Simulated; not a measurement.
# Electron–phonon scattering in Lu (P6_3/mmc), part 2 of 3

Question: is the lattice of Lu (P6_3/mmc) stable, and if so, what are its coupling constant and resistivity?

DFT PBE, scalar-relativistic, plane waves, PAW.

So far. Step 2 (Relaxing cell and atoms): The largest force is now zero by symmetry and the largest stress component 0.0085 GPa. Step 3 (Relaxing tightly for phonons): The largest force is now zero by symmetry and the largest stress component 0.0070 GPa, small enough for phonons. The relaxed cell has a = 3.505, c = 5.463 Å (conventional setting).

**4. Lattice stability: q 2×2×1, k 6×6×3**

Before any scattering is computed, the phonons show whether the structure is a minimum.

Contents of input.yaml:

```yaml
crystal:
  lattice:
    - [3.50476177, 0.0, 0.0]
    - [-1.752380885, 3.035212727, 0.0]
    - [0.0, 0.0, 5.4630269942]
  atoms:
    - { symbol: Lu, position: [0.3333333333, 0.6666666667, 0.25] }
    - { symbol: Lu, position: [0.6666666667, 0.3333333333, 0.75] }
kpoints:
  mp_grid: { grid: [6, 6, 3] }
hamiltonian:
  xc: pbe
scf:
  occupations: { method: methfessel_paxton, width: 0.2 }
output:
  eigenvalues: true
phonons:
  method: dfpt
  qmesh: [2, 2, 1]
  temperatures: { t_max: 1000, t_step: 50 }
  qpath:
    path:
      - [[0.0, 0.0, 0.0], [0.5, 0.0, 0.0], [0.33333333, 0.33333333, 0.0], [0.0, 0.0, 0.0], [0.0, 0.0, 0.5], [0.5, 0.0, 0.5], [0.33333333, 0.33333333, 0.5], [0.0, 0.0, 0.5]]
      - [[0.5, 0.0, 0.5], [0.5, 0.0, 0.0]]
      - [[0.33333333, 0.33333333, 0.5], [0.33333333, 0.33333333, 0.0]]
    npoints: 10
```

The run is started by

```
> dft run input.yaml --threads 4 --pin off --max-ram 10240MiB --backend cpu --events-out ev --progress --plain --runs-dir out
```

Numbers of over 12 decimals in the logs are rounded to 6 here.

Output:

```text
[...]
Crystal: 2 atoms, lattice volume = 58.114 Å³
Basis set: ecut = 420 eV, 1105 PW (Γ), exchange–correlation on 48×48×80 points (8 copies of the dense FFT grid, shifted against one another)
Bands: 31, of which v1, the nominal top of the filled ones, is band 25 counted from 1 (24 counted from 0)
Symmetry: 24 space group operations
k-points: 14 of 108
[...]
SCF iter   1: F=—  HF=-29464.853050 eV  |F-HF|=—  |Δ(HF+E_count)|=         —  Δρ=1.89e-3  dr2=9.83e-4  ethr=1.77e-3  ⟨swp⟩=5.2  Hψ=1774  notcnv=0
[...]
SCF iter  10: F=-29464.844720 eV  HF=-29464.844720 eV  |F-HF|=1.09e-11  |Δ(HF+E_count)|=  3.64e-12  S|Δr|=    0.00e0  Δρ=1.17e-7  dr2=6.19e-12  ethr=1.00e-12  ⟨swp⟩=12.6  Hψ=3269  notcnv=0
SCF 1 converged in 10 iterations: F = -29464.844720 eV  dr2 = 6.19e-12
[...]
NSCF: frozen V_eff on 14 k-points
WARN: eigensolver did not converge in 3 slots of this pass, the one above among them; of largest residual over every band (k=7): 1 band(s) unlocked (lowest unlocked band 30, counted from 0; max residual 2.12e-1 eV among the unlocked bands, 2.12e-1 eV over every band); of lowest unlocked band (k=3): band 30
[...]
DFPT response loops at q = (0, 0, 0) (fractional): preconditioner auto → Kerker (q_TF=auto, 2.661 Å⁻¹) (partly filled bands, converged f_vac=0.000); β = 1.00, the filter's whole step (`scf.mixing.beta` (0.50) is not read by the response loops under this deck's `scf.mixing.preconditioner`; to damp them name `kerker` or `kerker_dos`, under which they read `scf.mixing.beta`, and type it under 1.00, their step now; both keys bind the ground state too); Broyden in place of MSR1
[...]
SCF converged after 10 iterations
Stability not checked: this state was not tested for a lower state beside it, because cold or Methfessel-Paxton smearing, or corrected tetrahedra, fill the levels in a way that the test cannot read (fill_not_monotonic; see scf.lower_state_search)
Free energy (F): -29464.844720 eV
[...]
Internal energy: -29464.844826 eV  (E = F + TS)
E sigma→0 (E₀):  -29464.844746 eV
Entropy (-TS):   0.000106 eV (0.053 meV/atom)
Fermi energy:    13.732248 eV
[...]
--- Band table (eV; the first three rows and the last of 14) ---
  k-point 0: bands = [... 21 lower, 8.9225, 8.9268, 11.3685, 14.4352, 15.9470, 15.9470, 16.3940, 16.6940, ... 2 higher]
  k-point 1: bands = [... 21 lower, 8.9235, 8.9257, 10.3655, 14.5181, 15.6241, 15.7422, 15.7422, 16.1407, ... 2 higher]
  k-point 2: bands = [... 21 lower, 8.9070, 8.9169, 11.9990, 13.9974, 14.8718, 15.9737, 16.4817, 16.5744, ... 2 higher]
  k-point 13: bands = [... 21 lower, 8.9039, 13.0206, 13.0206, 13.2310, 13.2518, 14.3696, 14.3696, 16.6755, ... 2 higher]
--- Phonons (Γ-DFPT): 2 representative perturbations + reference (Σ response iterations 6) ---
  ASR residual: 5.926e-5 → 0.000e0 eV/Å²; symmetrization residual: 3.095e-11 eV/Å²
  ASR residual per site (eV/Å²): 5.93e-5 5.93e-5
  Γ frequencies (cm⁻¹): 0.00 0.00 0.00 62.94 62.94 116.78
--- Phonons (arbitrary-q DFPT): 2 irreducible q on the 2×2×1 mesh ---
  q = [0.0000, 0.0000, 0.0000] (star 1, of the zone-centre solve; hermiticity 7.97e-14, symmetrization 7.05e-12): -0.00 -0.00 0.00 62.94 62.94 116.78
  q = [0.0000, -0.5000, 0.0000] (star 3, 3 solved perturbations on 26 of 108 k-point pairs; hermiticity 1.87e-4, symmetrization 4.78e-4): 55.97 73.89 88.00 101.73 106.77 107.00
  sum rule: each row above includes the acoustic sum rule's correction from the zone centre's row sums; it moved no ω² by more than (0.30 cm⁻¹)²
  mesh force constants: q→R imaginary residual 1.20e-17; ASR residual 5.926e-5 → 0.000e0 eV/Å²; symmetrization residual 5.329e-15 eV/Å²
  interpolated dispersion: 93 rows × 6 modes
  density of states and harmonic sums: on the 20×20×11 q-mesh, interpolated from the force constants of a 2×2×1 supercell (no non-analytic term)
  largest difference from the sums on the solved wave vectors: F 1.74e-1 eV, S 2.39e-4 and C_V 6.46e-5 eV/K
  zero-point energy: 0.030494 eV/cell   skipped modes (ω ≤ 0): 3   left out of the sums: 1.14e-4 of the cell's modes: C_V's classical limit lies that fraction below 3 k_B per atom; for a crystal, a wire or a layer, F and S can be off by more, and a phonons.interpolated_qmesh denser along its periods is the remedy for the sampling
```

Elapsed: 5.6 s, on 4 threads of Intel Xeon Platinum 8559C (Emerald Rapids), shared host; peak memory 0.59 GiB.

This step gave:

* zero point energy: 0.03049 eV/cell
* share of imaginary modes in the plain interpolation between solved wavevectors: 0
* highest frequency, solved or plainly interpolated: 116.8 cm⁻¹
* Debye temperature (second moment): 156 K

Solved on the 2×2×1 mesh alone; all other wavevectors are interpolated, and an axis with one point has no dispersion of its own. Phonon branches along the path, in cm⁻¹:

| point | branch 1 | branch 2 | branch 3 | branch 4 | branch 5 | branch 6 |
| --- | --- | --- | --- | --- | --- | --- |
| Γ | 0 | 0 | 0 | 63 | 63 | 117 |
| halfway | 40 | 47 | 60 | 85 | 89 | 114 |
| M | 56 | 74 | 88 | 102 | 107 | 107 |
| halfway | 69 | 80 | 91 | 102 | 103 | 104 |
| K | 87 | 93 | 93 | 94 | 94 | 101 |
| halfway | 50 | 54 | 66 | 88 | 94 | 113 |
| Γ | 0 | 0 | 0 | 63 | 63 | 117 |
| halfway | 24 | 24 | 45 | 58 | 58 | 108 |
| A | 44 | 44 | 44 | 44 | 83 | 83 |
| halfway | 66 | 66 | 76 | 76 | 87 | 87 |
| L | 82 | 82 | 92 | 92 | 98 | 98 |
| halfway | 87 | 87 | 92 | 92 | 97 | 97 |
| H | 93 | 93 | 94 | 94 | 94 | 94 |
| halfway | 72 | 72 | 81 | 81 | 89 | 89 |
| A | 44 | 44 | 44 | 44 | 83 | 83 |
| jump to L | 82 | 82 | 92 | 92 | 98 | 98 |
| halfway | 65 | 80 | 91 | 96 | 103 | 104 |
| M | 56 | 74 | 88 | 102 | 107 | 107 |
| jump to H | 93 | 93 | 94 | 94 | 94 | 94 |
| halfway | 89 | 93 | 93 | 94 | 94 | 99 |
| K | 87 | 93 | 93 | 94 | 94 | 101 |

The phonon branches as a text plot (rows in cm⁻¹):

```
    114 |*****           *******
    110 |     **        *       *
    105 |      ****    *                                  ***
    100 |     ***********        *        ***           ** ** ***
     95 |    **    ****  *               *   *****      ***  ****
     90 |    *  ***    * *        *    ******** ****    ********
     85 |      *    ***   *        *****   **    *  ******      *
     80 |   *     ***  ** **             **       **    * *
     75 |  *  * ** *   *   *      *   * *                  **
     71 | ** * *        *   *          *           **    *
     66 |**       *     **   *        *             *     *
     61 |     *               ** *   *               *     *
     56 |    *  **       **     **   *               **     *
     51 |   * **         *          *                 *
     46 |    *            *     * **                   *
     41 |                 **      *
     36 |  **
     32 |   *              *     *
     27 | **                *
     22 | *                 *   *
     17 | *                    *
     12 |*                   * *
      7 |*
      2 |                     *
         Γ      M    K        Γ   A       L    H       A|L M|H  K
```

Lowest modes at the softest wavevector of the mesh. Modes at q = (0.500, 0.500, 0.000):

| mode | frequency (cm⁻¹) |
| --- | --- |
| 1 | 56.0 |
| 2 | 73.9 |
| 3 | 88.0 |
| 4 | 101.7 |
| 5 | 106.8 |
| 6 | 107.0 |

Displacements in mode 1 (56.0 cm⁻¹), the largest set to 1, in the home cell:
```
Lu1  0.58  1.00  0.00
Lu2 -0.58 -1.00  0.00
```

Displacements in mode 3 (88.0 cm⁻¹), the largest set to 1, in the home cell:
```
Lu1 -1.00  0.58  0.00
Lu2  1.00 -0.58  0.00
```

Among the solved wavevectors the lowest mode, translations apart, is 56 cm⁻¹, so these are real on this k mesh.

**5. Resistivity: q 2×2×1, k 6×6×3, scattering 8×8×8**

A first run on coarse meshes.

Edit input.yaml of step 4 so:

```diff
@@ -26 +26,6 @@
     npoints: 10
+  electrical_resistivity:
+    mesh: [8, 8, 8]
+    temperatures: [20.0, 50.0, 80.0, 100.0, 150.0, 200.0, 273.0, 300.0, 400.0, 500.0, 600.0, 800.0]
+  superconductivity: { mesh: [8, 8, 8], eliashberg_equations: false }
+  electron_occupations: "off"
```

Output:

```text
[...]
Crystal: 2 atoms, lattice volume = 58.114 Å³
Basis set: ecut = 420 eV, 1105 PW (Γ), exchange–correlation on 48×48×80 points (8 copies of the dense FFT grid, shifted against one another)
Bands: 31, of which v1, the nominal top of the filled ones, is band 25 counted from 1 (24 counted from 0)
Symmetry: 24 space group operations
k-points: 14 of 108
[...]
SCF iter   1: F=—  HF=-29464.853050 eV  |F-HF|=—  |Δ(HF+E_count)|=         —  Δρ=1.89e-3  dr2=9.83e-4  ethr=1.77e-3  ⟨swp⟩=5.2  Hψ=1774  notcnv=0
[...]
SCF iter  10: F=-29464.844720 eV  HF=-29464.844720 eV  |F-HF|=1.09e-11  |Δ(HF+E_count)|=  3.64e-12  S|Δr|=    0.00e0  Δρ=1.17e-7  dr2=6.19e-12  ethr=1.00e-12  ⟨swp⟩=12.6  Hψ=3269  notcnv=0
SCF 1 converged in 10 iterations: F = -29464.844720 eV  dr2 = 6.19e-12
[...]
SCF iter   1: F=—  HF=-29464.853050 eV  |F-HF|=—  |Δ(HF+E_count)|=         —  Δρ=1.89e-3  dr2=9.83e-4  ethr=1.77e-3  ⟨swp⟩=5.2  Hψ=1774  notcnv=0
[...]
SCF iter  10: F=-29464.844720 eV  HF=-29464.844720 eV  |F-HF|=7.28e-12  |Δ(HF+E_count)|=  3.64e-12  S|Δr|=    0.00e0  Δρ=1.17e-7  dr2=6.18e-12  ethr=1.00e-12  ⟨swp⟩=4.6  Hψ=1606  notcnv=0
SCF 2 converged in 10 iterations: F = -29464.844720 eV  dr2 = 6.18e-12
[...]
SCF converged after 10 iterations
[...]
Free energy (F): -29464.844720 eV
[...]
Internal energy: -29464.844826 eV  (E = F + TS)
E sigma→0 (E₀):  -29464.844746 eV
Entropy (-TS):   0.000106 eV (0.053 meV/atom)
Fermi energy:    13.732248 eV
[...]
--- Band table (eV; the first three rows and the last of 14) ---
  k-point 0: bands = [... 21 lower, 8.9225, 8.9268, 11.3685, 14.4352, 15.9470, 15.9470, 16.3940, 16.6940, ... 2 higher]
  k-point 1: bands = [... 21 lower, 8.9235, 8.9257, 10.3655, 14.5181, 15.6241, 15.7422, 15.7422, 16.1407, ... 2 higher]
  k-point 2: bands = [... 21 lower, 8.9070, 8.9169, 11.9990, 13.9974, 14.8718, 15.9737, 16.4817, 16.5744, ... 2 higher]
  k-point 13: bands = [... 21 lower, 8.9039, 13.0206, 13.0206, 13.2310, 13.2518, 14.3696, 14.3696, 16.6755, ... 2 higher]
[...]
ASR residual: 6.088e-5 → 0.000e0 eV/Å²; symmetrization residual: 3.095e-11 eV/Å²
  ASR residual per site (eV/Å²): 6.09e-5 6.09e-5
  Γ frequencies (cm⁻¹): 0.00 0.00 0.00 62.94 62.94 116.78
--- Phonons (arbitrary-q DFPT): 2 irreducible q on the 2×2×1 mesh ---
[...]
interpolated dispersion: 93 rows × 6 modes
[...]
--- Electrical resistivity: potentials and phonons of a 2×2×1 supercell ---
  scattering by harmonic phonons alone, with no dipole-dipole term; scattering by other electrons, impurities, surfaces and spin disorder is left out, and so is spin–orbit coupling
  the resistivity is that of a variational response, whose dependence on the energy is improved iteratively
  at the Fermi level of each mesh (of a tensor a third of its trace):
           mesh   spin    states/(eV spin)  plasma energy (eV)         λ      λ_tr    ħω_log (meV)
          8×8×8                     1.7443              4.1853    0.5393    0.5866           9.557
          4×4×4                     1.8319              3.7660    0.5614    0.6561           9.666
  resistivity on the deck's mesh, µΩ·cm:
     T (K)       trace/3  mesh converged            xx            yy            zz    lowest order   relaxation time
     20.00     2.1257e-1              no     2.4832e-1     2.4832e-1     1.4107e-1       3.5653e-1         2.5754e-1
     50.00      4.0428e0              no      4.7180e0      4.7180e0      2.6926e0        4.6071e0          3.9975e0
     80.00      9.1398e0              no      1.0659e1      1.0659e1      6.1009e0        9.6598e0          8.7487e0
    100.00      1.2349e1              no      1.4401e1      1.4401e1      8.2450e0        1.2906e1          1.1757e1
    150.00      1.9966e1              no      2.3280e1      2.3280e1      1.3338e1        2.0744e1          1.8931e1
    200.00      2.7374e1              no      3.1914e1      3.1914e1      1.8295e1        2.8445e1          2.5925e1
    273.00      3.8184e1              no      4.4511e1      4.4511e1      2.5529e1        3.9763e1          3.6138e1
    300.00      4.2215e1              no      4.9211e1      4.9211e1      2.8224e1        4.4006e1          3.9947e1
    400.00      5.7363e1              no      6.6871e1      6.6871e1      3.8347e1        6.0041e1          5.4252e1
    500.00      7.2835e1              no      8.4906e1      8.4906e1      4.8692e1        7.6542e1          6.8836e1
    600.00      8.8568e1              no      1.0323e2      1.0323e2      5.9239e1        9.3422e1          8.3640e1
    800.00      1.2060e2              no      1.4046e2      1.4046e2      8.0873e1        1.2804e2          1.1364e2
  mean free path at 20 K (of a tensor a third of its trace): 596 nm by what each carries, 500 by the Fermi surface alone
  Hall coefficient in a weak field at 20 K (a third of the trace): 2.061e-12 m³/C (how far it moves between the two finest meshes is not known); by each state's relaxation time: -1.734e-11 m³/C; by a constant relaxation time: -3.486e-11 m³/C
[...]
the resistivity times a path that all electrons share, by the Fermi surface of the deck's mesh alone (a third of the trace): 1.081e-15 Ω·m²
  not converged in the mesh (λ; λ_tr; the resistivity at 20 K by 23.32 %; the resistivity at 50 K by 43.92 %; the resistivity at 80 K by 46.77 %; the resistivity at 100 K by 47.25 %; the resistivity at 150 K by 47.38 %; the resistivity at 200 K by 47.02 %; the resistivity at 273 K by 46.09 %; the resistivity at 300 K by 45.63 %; the resistivity at 400 K by 43.42 %; the resistivity at 500 K by 40.58 %; the resistivity [...]
  vibrations of 4 cells: unjudged by the run; compare a larger repeat
  the changes of the potential over all sites missed a rigid shift's by 0.00 % (the site terms' by 0.05 %)
  between the force constants' wavevectors the phonons are obtained by Fourier interpolation alone: phonons.electron_occupations is off
--- Superconductivity: potentials and phonons of a 2×2×1 supercell ---
  pairing by harmonic phonons, in the closed forms alone; spin fluctuations are left out, and so is spin–orbit coupling
           mesh         λ    ħω_log (meV)  μ* declared at (meV)
          8×8×8    0.5393           9.557               10.206
          4×4×4    0.5614           9.666               10.239
  λ by the species' shares of the modes' patterns: Lu 0.5393
  transition temperature on the deck's mesh (K), isotropic and anisotropic, restricted to the Fermi surface (FSR) and over the full bandwidth (FBW), and the last with the density of states resolved in a narrower window:
        μ*   McMillan   Allen–Dynes      iso. FSR      iso. FBW    aniso. FSR    aniso. FBW  narrow window
      0.08      2.283         2.339             -             -             -             -              -
      0.10      1.789         1.830             -             -             -             -              -
      0.12      1.356         1.384             -             -             -             -              -
      0.13      1.162         1.185             -             -             -             -              -
      0.14      0.985         1.004             -             -             -             -              -
      0.16      0.679         0.691             -             -             -             -              -
      0.20      0.259         0.263             -             -             -             -              -
  not judged without the Eliashberg equations: between neighbouring meshes, the two finest first, λ moves by 4.09 %
  vibrations of 4 cells: unjudged by the run; compare a larger repeat
[...]
```

The job ended after 30 s (4 threads; peak memory 0.84 GiB; 1.8 min of CPU time).

This step gave:

```
resistivity at 300 K                 : 42.22 μΩ cm, mean of the axes
coupling constant λ                  : 0.5393
density of states at the Fermi level : 1.744 states/eV a spin and cell
log mean phonon energy ħω_log        : 9.557 meV
transport coupling constant λ_tr     : 0.5728, 0.5728, 0.6144 (xx, yy, zz)
Drude plasma energy                  : 3.687, 3.687, 5.036 eV (xx, yy, zz)
resistivity times mean free path     : 13.08, 13.08, 6.287 × 10⁻¹⁶ Ω m² (xx, yy, zz)
second-moment phonon energy ħω₂      : 10.21 meV
coupling λ by branch                 : 0.0928, 0.101, 0.0866, 0.0892, 0.0932, 0.077 (branches by rank of frequency)
```

Resistivity, by row:

| T (K) | ρ_xx (μΩ cm) | ρ_yy | ρ_zz | ρ by Ziman's lowest order, mean | ρ by relaxation times, mean | within 2 % of the coarser mesh |
| --- | --- | --- | --- | --- | --- | --- |
| 20 | 0.2483 | 0.2483 | 0.1411 | 0.3565 | 0.2575 | no |
| 50 | 4.718 | 4.718 | 2.693 | 4.607 | 3.998 | no |
| 80 | 10.66 | 10.66 | 6.101 | 9.66 | 8.749 | no |
| 100 | 14.4 | 14.4 | 8.245 | 12.91 | 11.76 | no |
| 150 | 23.28 | 23.28 | 13.34 | 20.74 | 18.93 | no |
| 200 | 31.91 | 31.91 | 18.3 | 28.45 | 25.93 | no |
| 273 | 44.51 | 44.51 | 25.53 | 39.76 | 36.14 | no |
| 300 | 49.21 | 49.21 | 28.22 | 44.01 | 39.95 | no |
| 400 | 66.87 | 66.87 | 38.35 | 60.04 | 54.25 | no |
| 500 | 84.91 | 84.91 | 48.69 | 76.54 | 68.84 | no |
| 600 | 103.2 | 103.2 | 59.24 | 93.42 | 83.64 | no |
| 800 | 140.5 | 140.5 | 80.87 | 128 | 113.6 | no |

Some states were left unconverged by the eigensolver. By its own test the run is not converged in the mesh. λ = 0.539 and 42.2 μΩ cm at 300 K. The run's own test puts 46 % between its two finest meshes on the component of the resistivity at 300 K that moves most, so it is not converged.

**6. Resistivity: q 3×3×1, k 9×9×4, scattering 12×12×8**

The next rung changes the q mesh, which sets the reach of the force constants and couplings; the k mesh of the density and its response; the scattering mesh, which samples the Fermi surface.

input.yaml, the sections that differ from step 5:

```yaml
kpoints:
  mp_grid: { grid: [9, 9, 4] }
phonons:
  method: dfpt
  qmesh: [3, 3, 1]
  temperatures: { t_max: 1000, t_step: 50 }
  qpath:
    path:
      - [[0.0, 0.0, 0.0], [0.5, 0.0, 0.0], [0.33333333, 0.33333333, 0.0], [0.0, 0.0, 0.0], [0.0, 0.0, 0.5], [0.5, 0.0, 0.5], [0.33333333, 0.33333333, 0.5], [0.0, 0.0, 0.5]]
      - [[0.5, 0.0, 0.5], [0.5, 0.0, 0.0]]
      - [[0.33333333, 0.33333333, 0.5], [0.33333333, 0.33333333, 0.0]]
    npoints: 10
  electrical_resistivity:
    mesh: [12, 12, 8]
    temperatures: [20.0, 50.0, 80.0, 100.0, 150.0, 200.0, 273.0, 300.0, 400.0, 500.0, 600.0, 800.0]
  superconductivity: { mesh: [12, 12, 8] }
# crystal, hamiltonian, scf, output: as in step 5
```

Output:

```text
[...]
Crystal: 2 atoms, lattice volume = 58.114 Å³
Basis set: ecut = 420 eV, 1105 PW (Γ), exchange–correlation on 48×48×80 points (8 copies of the dense FFT grid, shifted against one another)
Bands: 31, of which v1, the nominal top of the filled ones, is band 25 counted from 1 (24 counted from 0)
Symmetry: 24 space group operations
k-points: 36 of 324
[...]
gaps at the Fermi level over the full bandwidth under μ* = 0.1, 0.262 K: 0.100 to 0.206 meV
[...]
not converged in the mesh (λ, the transition temperature): between neighbouring meshes, the two finest first, λ moves by 5.37 % and the anisotropic transition temperature over the full bandwidth at μ* = 0.13 by 24.70 %; converged means that the two finest part by at most 2.00 % and 5.00 %
  vibrations of 9 cells: unjudged by the run; compare a larger repeat
[...]
[key lines of the parts left out:]
SCF converged after 10 iterations
Free energy (F): -29464.863377 eV
Fermi energy:    13.759352 eV
```

Elapsed: 68 s, on 4 threads; peak memory 1 GiB.

Numbers from this step:

```
zero point energy                                 : 0.03244 eV/cell
highest frequency, solved or plainly interpolated : 122.8 cm⁻¹
Debye temperature (second moment)                 : 166 K
resistivity at 300 K                              : 39.59 μΩ cm, mean of the axes
coupling constant λ                               : 0.4579
density of states at the Fermi level              : 1.666 states/eV a spin and cell
log mean phonon energy ħω_log                     : 10.3 meV
transport coupling constant λ_tr                  : 0.4877, 0.4877, 0.5266 (xx, yy, zz)
Drude plasma energy                               : 3.407, 3.407, 5.169 eV (xx, yy, zz)
resistivity times mean free path                  : 14.73, 14.73, 6.146 × 10⁻¹⁶ Ω m² (xx, yy, zz)
second-moment phonon energy ħω₂                   : 10.88 meV
coupling λ by branch                              : 0.0797, 0.0897, 0.0693, 0.0798, 0.076, 0.0633 (branches by rank of frequency)
```

By its own test the run is not converged in the mesh. λ = 0.458 and 39.6 μΩ cm at 300 K, against 0.539 and 42.2 in the run with q 2×2×1, k 6×6×3, scattering 8×8×8 (-15.1 % and -6.2 %). N(E_F) moves by -4.5 % and the coupling-weighted phonon energy by +6.6 %; λ goes as N/ω², which would give -16.0 % if the matrix elements stayed. The run's own test puts 42 % between its two finest meshes on the component of the resistivity at 300 K that moves most, more than that change.

(Part 2 of 3 ends here.)

[Logs are printed without paths, hosts, clocks, repeated set-up lines and the standing remarks that a program may print on its own settings, such as how far it seeks lower states.]

[Hosts, paths, dates, database ids (printed as entryN), source tags and the programs' standing remarks are cut or masked in the printed files.]
